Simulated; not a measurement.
# Dielectric response of Li2O (111) films

Wanted: ε of antifluorite Li2O (111) by finite fields on slabs, and the band edges against the vacuum where run.

Calculated with an electronic-structure code; plane-wave DFT, PBEsol, built-in PAW.

## Step 1: The structure

The cell holds 6 atoms: 4 Li and 2 O. Its edges and angles: a = 3.267 Å, b = 3.267 Å, c = 22.001 Å, α = 90.0°, β = 90.0°, γ = 120.0°. It derives from Li2O (antifluorite Li2O). Vacuum lies along c.

Structure file:

```cif
data_structure
_symmetry_space_group_name_H-M 'P 1'
_symmetry_Int_Tables_number 1
_cell_length_a 3.2668
_cell_length_b 3.2668
_cell_length_c 22.0010
_cell_angle_alpha 90.000
_cell_angle_beta 90.000
_cell_angle_gamma 120.000
_cell_volume 203.34
loop_
_atom_site_label
_atom_site_type_symbol
_atom_site_fract_x
_atom_site_fract_y
_atom_site_fract_z
_atom_site_occupancy
Li1 Li 0.66667 0.33333 0.40907 1
O2 O 0.33333 0.66667 0.43938 1
Li3 Li 0.00000 0.00000 0.46969 1
Li4 Li 0.33333 0.66667 0.53031 1
O5 O 0.00000 0.00000 0.56062 1
Li6 Li 0.66667 0.33333 0.59093 1
```

## Step 2: Relaxation, 6 atoms, units 2

The structure is relaxed first, because levels and dipoles at a surface follow the positions of the outer atoms.

input.yaml

```yaml
crystal:
  lattice:
    - [3.26683333, 0.0, 0.0]
    - [-1.63341666, 2.82916065, 0.0]
    - [0.0, 0.0, 22.0010373655]
  atoms:
    - { symbol: Li, position: [0.66666667, 0.33333333, 0.4090716201] }
    - { symbol: O, position: [0.33333333, 0.66666667, 0.4393810801] }
    - { symbol: Li, position: [0.0, 0.0, 0.46969054] }
    - { symbol: Li, position: [0.33333333, 0.66666667, 0.53030946] }
    - { symbol: O, position: [0.0, 0.0, 0.5606189199] }
    - { symbol: Li, position: [0.66666667, 0.33333333, 0.5909283799] }
kpoints:
  mp_grid: { grid: [12, 12, 1] }
hamiltonian:
  xc: pbesol
scf:
  occupations: { method: fixed }
  convergence: { dr2_threshold: 1.0e-09 }
efield:
  axis: 3
  dipole_correction: true
  ramp_position: 0.97
  ramp_width: 0.06
relax:
  f_tol: 0.003
  max_steps: 100
output:
  eigenvalues: true
  write_potential: true
  write_density: true
  volumetric_format: npy
```

Run with:

```
> dft run input.yaml --threads 4 --pin off --max-ram 6144MiB --backend cpu --events-out ev --progress --plain --runs-dir out
```

Numbers of over 12 decimals in the logs are rounded to 6 here.

The log of the run:

```text
Engine: dft, aarch64-unknown-linux-gnu
Pseudopotentials: kind: paw
Pseudopotential: Li, paw, valence charge 3, recommended cutoff 420 eV (normal), Li.paw
Pseudopotential: O, paw, valence charge 6, recommended cutoff 420 eV (normal), O.paw
Functional definition: PBEsol
  exchange = pbesol_x
  correlation = pbesol_c
Crystal: 6 atoms, lattice volume = 203.342 Å³
Basis set: ecut = 420 eV, 4069 PW (Γ), exchange–correlation on 48×48×300 points (8 copies of the dense FFT grid, shifted against one another)
Bands: 18, of which v1, the nominal top of the filled ones, is band 12 counted from 1 (11 counted from 0)
Symmetry: 6 space group operations
k-points: 19 of 144 (time reversal used)
Non-local potential: Li, projectors of the file, l = 0: 3, l = 1: 2, l = 2: 1
Non-local potential: O, projectors of the file, l = 0: 2, l = 1: 2, l = 2: 1
PAW form: soft (Blöchl's): semilocal exchange-correlation on the pseudo side does not see the compensation charge
PAW frozen core: O, regenerated for the run's functional, and the local potential with it (the file was generated under x = pbe(κ = 0.804, μ = 0.219515), c = pbe(β = 0.066725))
PAW one-centre angular grid: Li, 110 points (default); XC on 64 Gauss nodes
PAW one-centre angular grid: O, 110 points (default); XC on 64 Gauss nodes
Initial density: superposition of atomic densities (neutral atoms: chi_scale 0, normalization atom), corrected by the library's trained network
Initial wavefunctions: pseudopotential atomic-orbital guess
Functional: x = pbesol(κ = 0.804, μ = 0.123457), c = pbesol(β = 0.046)
SCF iter   1: F=—  HF=-1939.033799 eV  |F-HF|=—  |Δ(HF+E_count)|=         —  Δρ=5.71e-3  dr2=5.30e-2  ethr=1.77e-3  p=0.000 e·Å  D=5.00e-14 V/Å  ΔV_dip=-0.00 eV  dr2_dipole=2.35e-9  V_vac-E_F(+/−)=3.76/3.76 eV  ⟨swp⟩=4.3  Hψ=1472  notcnv=0  defer=71
efield: sawtooth ramp at fractional position 0.9700 (set: `efield.ramp_position`, or a place that a band, a saddle search or an elastic batch's reference lends), width 0.0600; the density the first Hamiltonian is built on has a dipole p = 0.000 e·Å; the dipole correction subtracts the counter field D = 5.00e-14 V/Å, which shifts the + side's vacuum level by -0.00 eV against the − side's; the planar-averaged density in the ramp window peaks in size at 9.3e-6 e/Å³
preconditioner: auto → none  [insulator: Δε(μ)=2.519 eV  Ē_g=10.534 eV  n_scr=12 (ndim 8)  ℏωp=10.4 eV  f_vac=0.696  ε∞_Penn≈2.0]
SCF iter   2: F=—  HF=-1939.027227 eV  |F-HF|=—  |Δ(HF+E_count)|=   6.57e-3  Δρ=3.97e-3  dr2=2.78e-2  ethr=2.21e-4  p=-0.000 e·Å  D=-3.24e-5 V/Å  ΔV_dip=0.00 eV  dr2_dipole=5.99e-9  V_vac-E_F(+/−)=4.00/4.00 eV  ⟨swp⟩=2.1  Hψ=687  notcnv=0  defer=75  κ⁻¹=1.0e0(r=1)
density mixer auto → broyden: gapped, with few screened modes (density of states about μ 0.02 of a free-electron gas's, 12 screened modes)
SCF iter   3: F=—  HF=-1939.020615 eV  |F-HF|=—  |Δ(HF+E_count)|=   6.61e-3  Δρ=5.98e-4  dr2=5.26e-4  ethr=1.16e-4  p=-0.000 e·Å  D=-2.22e-6 V/Å  ΔV_dip=0.00 eV  dr2_dipole=3.33e-11  V_vac-E_F(+/−)=3.77/3.77 eV  ⟨swp⟩=2.1  Hψ=506  notcnv=0  defer=70  κ⁻¹=5.4e-3(r=2)
SCF iter   4: F=—  HF=-1939.020649 eV  |F-HF|=—  |Δ(HF+E_count)|=   3.44e-5  Δρ=1.64e-4  dr2=3.65e-5  ethr=2.19e-6  p=0.000 e·Å  D=4.64e-6 V/Å  ΔV_dip=-0.00 eV  dr2_dipole=1.26e-10  V_vac-E_F(+/−)=3.75/3.75 eV  ⟨swp⟩=2.2  Hψ=552  notcnv=0  defer=75  κ⁻¹=8.6e-4(r=3)
SCF iter   5: F=—  HF=-1939.020690 eV  |F-HF|=—  |Δ(HF+E_count)|=   4.04e-5  Δρ=3.40e-5  dr2=2.18e-6  ethr=1.52e-7  p=-0.000 e·Å  D=-3.34e-6 V/Å  ΔV_dip=0.00 eV  dr2_dipole=6.18e-11  V_vac-E_F(+/−)=3.73/3.73 eV  ⟨swp⟩=2.1  Hψ=584  notcnv=0  defer=75  κ⁻¹=1.8e-5(r=4)
SCF iter   6: F=—  HF=-1939.020665 eV  |F-HF|=—  |Δ(HF+E_count)|=   2.45e-5  Δρ=1.09e-5  dr2=2.05e-7  ethr=9.08e-9  p=0.000 e·Å  D=4.53e-6 V/Å  ΔV_dip=-0.00 eV  dr2_dipole=1.17e-10  V_vac-E_F(+/−)=3.73/3.73 eV  ⟨swp⟩=2.9  Hψ=586  notcnv=0  defer=75  κ⁻¹=7.0e-7(r=5)
SCF iter   7: F=—  HF=-1939.020665 eV  |F-HF|=—  |Δ(HF+E_count)|=   1.30e-7  Δρ=4.19e-6  dr2=3.01e-8  ethr=8.55e-10  p=-0.000 e·Å  D=-4.56e-6 V/Å  ΔV_dip=0.00 eV  dr2_dipole=1.20e-10  V_vac-E_F(+/−)=3.73/3.73 eV  ⟨swp⟩=2.0  Hψ=468  notcnv=0  defer=75  κ⁻¹=9.6e-8(r=6)
SCF iter   8: F=—  HF=-1939.020665 eV  |F-HF|=—  |Δ(HF+E_count)|=  6.18e-10  Δρ=9.59e-7  dr2=2.02e-9  ethr=1.25e-10  p=0.000 e·Å  D=2.25e-6 V/Å  ΔV_dip=-0.00 eV  dr2_dipole=3.02e-11  V_vac-E_F(+/−)=3.73/3.73 eV  ⟨swp⟩=2.0  Hψ=431  notcnv=0  defer=75  κ⁻¹=2.0e-8(r=7)
iter 9 did not close the SCF: its close was put off until two iterations running show no level that it waits for move by more than its bar (scf_convergence_deferred on its scf_iter line)
SCF iter   9: F=-1939.020665 eV  HF=-1939.020665 eV  |F-HF|=4.71e-10  |Δ(HF+E_count)|=  6.61e-10  Δρ=3.01e-7  dr2=1.18e-10  ethr=4.17e-12  p=0.000 e·Å  D=2.08e-7 V/Å  ΔV_dip=-0.00 eV  dr2_dipole=2.16e-13  V_vac-E_F(+/−)=3.73/3.73 eV  ⟨swp⟩=15.2  Hψ=2482  notcnv=0  κ⁻¹=9.9e-10(r=8)
iter 10 did not close the SCF: its close was put off until two iterations running show no level that it waits for move by more than its bar (scf_convergence_deferred on its scf_iter line)
SCF iter  10: F=-1939.020665 eV  HF=-1939.020665 eV  |F-HF|=1.77e-11  |Δ(HF+E_count)|=  4.97e-10  Δρ=9.18e-8  dr2=1.86e-11  ethr=1.00e-12  p=-0.000 e·Å  D=-6.19e-7 V/Å  ΔV_dip=0.00 eV  dr2_dipole=2.18e-12  V_vac-E_F(+/−)=3.73/3.73 eV  ⟨swp⟩=5.3  Hψ=1764  notcnv=0  κ⁻¹=2.4e-9(r=8)
SCF iter  11: F=-1939.020665 eV  HF=-1939.020665 eV  |F-HF|=9.09e-13  |Δ(HF+E_count)|=  2.43e-11  Δρ=3.43e-8  dr2=1.69e-12  ethr=1.00e-12  p=0.000 e·Å  D=3.51e-8 V/Å  ΔV_dip=-0.00 eV  dr2_dipole=6.10e-15  V_vac-E_F(+/−)=3.73/3.73 eV  ⟨swp⟩=5.7  Hψ=1634  notcnv=0
SCF 1 converged in 11 iterations: F = -1939.020665 eV  dr2 = 1.69e-12
  greatest PAW one-centre occupation: 1.000 electrons in one spin orbital (limit 2), on the Li atom at site 3 (counted from 0), in its partial waves of l = 0
relax step   1: F+E_penalty+E_count = -1939.02066547 eV  Δ(F+E_penalty+E_count) = +0.000e0 eV  max|allowed force component| = 2.587e-1 eV/Å  Δτ_max = 0.0000 Å  (11 SCF iters, accepted)
Initial density: handed on by an earlier stage of this run
Initial wavefunctions: those handed on with the density
iter 1 solved again at ethr=4.45e-6 eV; its pass at ethr=3.10e-3 eV (dr2=1.07e-3 eV) is discarded
SCF iter   1: F=—  HF=-1939.032733 eV  |F-HF|=—  |Δ(HF+E_count)|=         —  Δρ=7.06e-4  dr2=1.00e-3  ethr=4.45e-6  p=0.000 e·Å  D=3.51e-8 V/Å  ΔV_dip=-0.00 eV  dr2_dipole=2.71e-15  V_vac-E_F(+/−)=3.81/3.81 eV  ⟨swp⟩=2.2  Hψ=1370  notcnv=0  defer=75
[...]
iter 8 did not close the SCF: its close was put off until two iterations running show no level that it waits for move by more than its bar (scf_convergence_deferred on its scf_iter line)
SCF iter   8: F=-1939.035610 eV  HF=-1939.035610 eV  |F-HF|=3.41e-11  |Δ(HF+E_count)|=   1.82e-9  Δρ=2.30e-7  dr2=7.70e-11  ethr=4.17e-12  p=0.000 e·Å  D=3.95e-8 V/Å  ΔV_dip=-0.00 eV  dr2_dipole=7.84e-15  V_vac-E_F(+/−)=4.04/4.04 eV  ⟨swp⟩=6.4  Hψ=1860  notcnv=0  κ⁻¹=2.5e-9(r=7)
SCF iter   9: F=-1939.035610 eV  HF=-1939.035610 eV  |F-HF|=6.14e-12  |Δ(HF+E_count)|=  2.50e-12  Δρ=3.48e-8  dr2=2.18e-12  ethr=1.00e-12  p=-0.000 e·Å  D=-1.05e-7 V/Å  ΔV_dip=0.00 eV  dr2_dipole=5.97e-14  V_vac-E_F(+/−)=4.04/4.04 eV  ⟨swp⟩=5.8  Hψ=1788  notcnv=0
SCF 3 converged in 9 iterations: F = -1939.035610 eV  dr2 = 2.18e-12
relax step   3: F+E_penalty+E_count = -1939.03560976 eV  Δ(F+E_penalty+E_count) = -2.371e-3 eV  max|allowed force component| = 1.350e-2 eV/Å  Δτ_max = 0.0255 Å  (9 SCF iters, accepted)
[...]
relax step   4: F+E_penalty+E_count = -1939.03565533 eV  Δ(F+E_penalty+E_count) = -4.557e-5 eV  max|allowed force component| = 7.318e-3 eV/Å  Δτ_max = 0.0022 Å  (8 SCF iters, accepted)
SCF iter   1: F=—  HF=-1939.035702 eV  |F-HF|=—  |Δ(HF+E_count)|=         —  Δρ=4.94e-5  dr2=1.45e-5  ethr=1.14e-6  p=0.000 e·Å  D=7.38e-9 V/Å  ΔV_dip=-0.00 eV  dr2_dipole=2.38e-15  V_vac-E_F(+/−)=4.04/4.04 eV  ⟨swp⟩=2.1  Hψ=793  notcnv=0  defer=58
efield: sawtooth ramp at fractional position 0.9700 (set: `efield.ramp_position`, or a place that a band, a saddle search or an elastic batch's reference lends), width 0.0600; the density the first Hamiltonian is built on has a dipole p = 0.000 e·Å; the dipole correction subtracts the counter field D = 7.38e-9 V/Å, which shifts the + side's vacuum level by -0.00 eV against the − side's; the planar-averaged density in the ramp window peaks in size at 2.0e-6 e/Å³
preconditioner: auto → none  [insulator: Δε(μ)=3.048 eV  Ē_g=11.004 eV  n_scr=12 (ndim 8)  ℏωp=10.4 eV  f_vac=0.699  ε∞_Penn≈1.9]
SCF iter   2: F=—  HF=-1939.035695 eV  |F-HF|=—  |Δ(HF+E_count)|=   6.48e-6  Δρ=1.88e-5  dr2=2.11e-6  ethr=6.05e-8  p=0.000 e·Å  D=3.99e-8 V/Å  ΔV_dip=-0.00 eV  dr2_dipole=1.85e-15  V_vac-E_F(+/−)=4.03/4.03 eV  ⟨swp⟩=2.0  Hψ=608  notcnv=0  defer=27  κ⁻¹=1.0e0(r=1)
density mixer auto → broyden: gapped, with few screened modes (density of states about μ 0.01 of a free-electron gas's, 12 screened modes)
SCF iter   3: F=—  HF=-1939.035665 eV  |F-HF|=—  |Δ(HF+E_count)|=   3.03e-5  Δρ=1.21e-5  dr2=2.48e-7  ethr=8.81e-9  p=0.000 e·Å  D=1.81e-8 V/Å  ΔV_dip=-0.00 eV  dr2_dipole=1.96e-16  V_vac-E_F(+/−)=4.04/4.04 eV  ⟨swp⟩=2.0  Hψ=428  notcnv=0  defer=27  κ⁻¹=2.9e-2(r=2)
SCF iter   4: F=—  HF=-1939.035665 eV  |F-HF|=—  |Δ(HF+E_count)|=   2.48e-8  Δρ=5.14e-6  dr2=4.77e-8  ethr=1.03e-9  p=0.000 e·Å  D=2.49e-8 V/Å  ΔV_dip=-0.00 eV  dr2_dipole=3.49e-16  V_vac-E_F(+/−)=4.04/4.04 eV  ⟨swp⟩=2.0  Hψ=466  notcnv=0  defer=27  κ⁻¹=4.0e-3(r=3)
iter 5 did not close the SCF: its close was put off until two iterations running show no level that it waits for move by more than its bar (scf_convergence_deferred on its scf_iter line)
SCF iter   5: F=-1939.035665 eV  HF=-1939.035665 eV  |F-HF|=2.07e-10  |Δ(HF+E_count)|=  9.64e-10  Δρ=8.80e-7  dr2=7.79e-10  ethr=4.17e-12  p=0.000 e·Å  D=4.22e-8 V/Å  ΔV_dip=-0.00 eV  dr2_dipole=2.36e-15  V_vac-E_F(+/−)=4.04/4.04 eV  ⟨swp⟩=9.3  Hψ=2226  notcnv=0  κ⁻¹=4.9e-5(r=4)
iter 6 did not close the SCF: its close was put off until two iterations running show no level that it waits for move by more than its bar (scf_convergence_deferred on its scf_iter line)
SCF iter   6: F=-1939.035665 eV  HF=-1939.035665 eV  |F-HF|=1.18e-11  |Δ(HF+E_count)|=  3.21e-10  Δρ=1.36e-7  dr2=2.60e-11  ethr=3.24e-12  p=-0.000 e·Å  D=-1.16e-8 V/Å  ΔV_dip=0.00 eV  dr2_dipole=5.90e-15  V_vac-E_F(+/−)=4.04/4.04 eV  ⟨swp⟩=6.0  Hψ=1808  notcnv=0  κ⁻¹=1.5e-7(r=5)
SCF iter   7: F=-1939.035665 eV  HF=-1939.035665 eV  |F-HF|=1.25e-11  |Δ(HF+E_count)|=  9.55e-12  Δρ=8.06e-8  dr2=2.07e-11  ethr=1.00e-12  p=0.000 e·Å  D=9.60e-8 V/Å  ΔV_dip=-0.00 eV  dr2_dipole=3.01e-14  V_vac-E_F(+/−)=4.04/4.04 eV  ⟨swp⟩=5.2  Hψ=1728  notcnv=0
SCF 5 converged in 7 iterations: F = -1939.035665 eV  dr2 = 2.07e-11
relax step   5: F+E_penalty+E_count = -1939.03566475 eV  Δ(F+E_penalty+E_count) = -9.413e-6 eV  max|allowed force component| = 2.000e-3 eV/Å  Δτ_max = 0.0010 Å  (7 SCF iters, accepted)
WARN: The output density's exchange-correlation potential varies sharply where the density is thin. Do not read a vacuum level from v_tot or v_xc, or from such a field of the output density. On a cell that repeats whose density bears no net charge and no dipole along the vacuum's axis use v_es (v_loc + v_h of the components); under efield.dipole_correction with no amplitude use v_es + v_field, which holds any externa [...]
SCF converged after 7 iterations
Stability not checked: this state was not tested for a lower state beside it, because the mixer in use, unlike msr1, does not test its closes by its own steps (another_mixer; see scf.mixing.algorithm and scf.lower_state_search)
Free energy (F): -1939.035665 eV
Harris-Foulkes:  -1939.035665 eV  (|F-HF|=1.25e-11)
Internal energy: -1939.035665 eV  (E = F + TS)
E sigma→0 (E₀):  -1939.035665 eV
Fermi energy:    -2.372476 eV
Dipole field:    D = -0.000000 V/Å  (p = -0.000000 e·Å, saw-weighted, corrected)
Work function:   Φ+ = 4.0374 eV   Φ− = 4.0374 eV
Levels:          The Fermi level and band energies are counted from a zero that moves with the ramp; work functions are not
--- Per-component energies (eV) ---
  E_band       = -468.280687
  E_kinetic    = 440.736670
  E_local      = -13576.443395  (includes V_loc(G=0)·N_el)
  E_nonlocal   = -35.542524
  E_hartree    = 6533.244647
  E_xc         = -190.946248
  E_vxc        = -245.748207  (∫ρ·V_xc dr)
  E_paw        = -382.880113  (= ΣΔE_a)
  E_vpaw       = -117.777775  (= ΣTr[D̂ρ^β])
  E_aug_tail   = 0.005115  (compensation charges beyond the density's cutoff)
  E_efield     = 0.000000  (sawtooth field / dipole correction)
  E_vefield    = 0.000000  (∫n·V_field dr)
  E_ewald      = 5272.719608
  E_core_change = 0.070576  (= ΣΔE_core)
  E_smearing   = -0.000000  (= −TS)
  E_closure    = 0.000000  (closes the sum)
  Σ components = -1939.035665   (vs F -1939.035665, Δ=0.00e0)
--- Forces (eV/Å), atoms counted from 1 ---
  atom   1  Li     0.00000000     0.00000000    -0.00045062
  atom   2  O      0.00000000     0.00000000     0.00015317
  atom   3  Li     0.00000000    -0.00000000     0.00199914
  atom   4  Li     0.00000000     0.00000000    -0.00199974
  atom   5  O     -0.00000000    -0.00000000    -0.00015166
  atom   6  Li     0.00000000    -0.00000000     0.00045036
  max |Σ_I F_I| component: 6.50e-7 eV/Å
--- Band table (eV; the first three rows and the last of 19) ---
  k-point 0: bands = [... 8 lower, -2.6097, -2.6097, -2.3725, -2.3725, 0.6720, 0.9195, 1.7966, 2.4252, ... 2 higher]
  k-point 1: bands = [... 8 lower, -2.7115, -2.6805, -2.5236, -2.4104, 0.8061, 1.0245, 1.9283, 2.5446, ... 2 higher]
  k-point 2: bands = [... 8 lower, -2.8899, -2.8591, -2.8172, -2.5193, 1.1920, 1.3390, 2.3203, 2.9015, ... 2 higher]
  k-point 18: bands = [... 8 lower, -4.0375, -3.4864, -3.0419, -3.0419, 4.7008, 5.5748, 5.5748, 6.1813, ... 2 higher]
--- Relaxed structure (5 steps of the walk, 5 accepted, 0 SCFs on fresh bases) ---
  F+E_penalty+E_count = -1939.03566475 eV   max|allowed force component| = 2.000e-3 eV/Å
  atoms:
    - { symbol: Li, position: [0.666667, 0.333333, 0.411936] }
    - { symbol: O, position: [0.333333, 0.666667, 0.439711] }
    - { symbol: Li, position: [-1.00890175040374e-19, 0, 0.470041] }
    - { symbol: Li, position: [0.333333, 0.666667, 0.529959] }
    - { symbol: O, position: [0, 0, 0.560289] }
    - { symbol: Li, position: [0.666667, 0.333333, 0.588064] }
```

It took 22 s on 4 threads of Arm Neoverse N1, shared host; peak memory 0.45 GiB; 84 s of CPU time.

Step by step:

| step | energy less that of the first step (eV) | largest force component (eV/Å) |
| --- | --- | --- |
| 1 | 0.0000 | 0.2587 |
| 2 | -0.0126 | 0.0957 |
| 3 | -0.0149 | 0.0135 |
| 4 | -0.0150 | 0.0073 |
| 5 | -0.0150 | 0.0020 |

The run keeps the 6 symmetry operations that it works with, so distortions that break them were not tested.

The atoms that moved most (Å):

| atom | dx | dy | dz | length |
| --- | --- | --- | --- | --- |
| Li1 | 0.000 | 0.000 | 0.063 | 0.063 |
| Li6 | 0.000 | 0.000 | -0.063 | 0.063 |
| Li4 | 0.000 | 0.000 | -0.008 | 0.008 |
| Li3 | 0.000 | 0.000 | 0.008 | 0.008 |
| O5 | 0.000 | 0.000 | -0.007 | 0.007 |
| O2 | 0.000 | 0.000 | 0.007 | 0.007 |

Final coordinates:

```xyz
6
Lattice="3.2668 0.0000 0.0000 -1.6334 2.8292 0.0000 0.0000 0.0000 22.0010" Properties=species:S:1:pos:R:3
Li    1.6334    0.9431    9.0630
O     0.0000    1.8861    9.6741
Li    0.0000    0.0000   10.3414
Li    0.0000    1.8861   11.6596
O     0.0000    0.0000   12.3269
Li    1.6334    0.9431   12.9380
```

Numbers from this step:

| Item | Value |
| --- | --- |
| gap on the k-mesh | 3.044 eV |
| dipole along the normal | -1.52e-7 e·Å |
| ionisation energy, upper face | 4.037 eV |
| electron affinity, upper face | 0.9930 eV |

Running mean over 2.667 Å of the planar mean; the ramp of the sawtooth is left out. The electron's electrostatic potential energy less the highest filled level by z:

z (Å), electron's electrostatic potential energy less the highest filled level (eV) and a bar from the least value:
```
      3.0       4.04 ##############################
      3.5       4.04 ##############################
      4.0       4.04 ##############################
      4.5       4.04 ##############################
      5.0       4.04 ##############################
      5.5       4.03 ##############################
      6.0       4.02 ##############################
      6.5       3.99 ##############################
      7.0       3.89 #############################
      7.5       3.47 ###########################
      8.0       2.37 #####################
      8.5       0.77 #############
      9.0      -0.55 ######
      9.5      -1.25 ##
     10.0      -1.52 
     10.5      -1.62 
     11.0      -1.59 
     11.5      -1.62 
     12.0      -1.52 
     12.5      -1.25 ##
     13.0      -0.55 ######
     13.5       0.77 #############
     14.0       2.36 #####################
     14.5       3.47 ###########################
     15.0       3.89 #############################
     15.5       3.99 ##############################
     16.0       4.02 ##############################
     16.5       4.03 ##############################
     17.0       4.04 ##############################
     17.5       4.04 ##############################
     18.0       4.04 ##############################
     18.5       4.04 ##############################
     19.0       4.04 ##############################
```

The relaxation took 5 steps and lowered the energy by 0.015 eV; the largest force on the free atoms ends at 0.002 eV/Å.

The gap is 3.04 eV, with the valence edge 4.04 eV and the conduction edge 0.99 eV under the upper vacuum level.

(Continued in part 2 of 4.)

[Logs are printed without paths, hosts, clocks, repeated set-up lines and the standing remarks that a program may print on its own settings, such as how far it seeks lower states.]

[Hosts, paths, dates, database ids (printed as entryN), source tags and the programs' standing remarks are cut or masked in the printed files.]

[Maps of the electrostatic potential energy from the program leave out the sawtooth potential of an applied field or a dipole correction, so their vacuum need not be flat; planar profiles and work functions include it.]
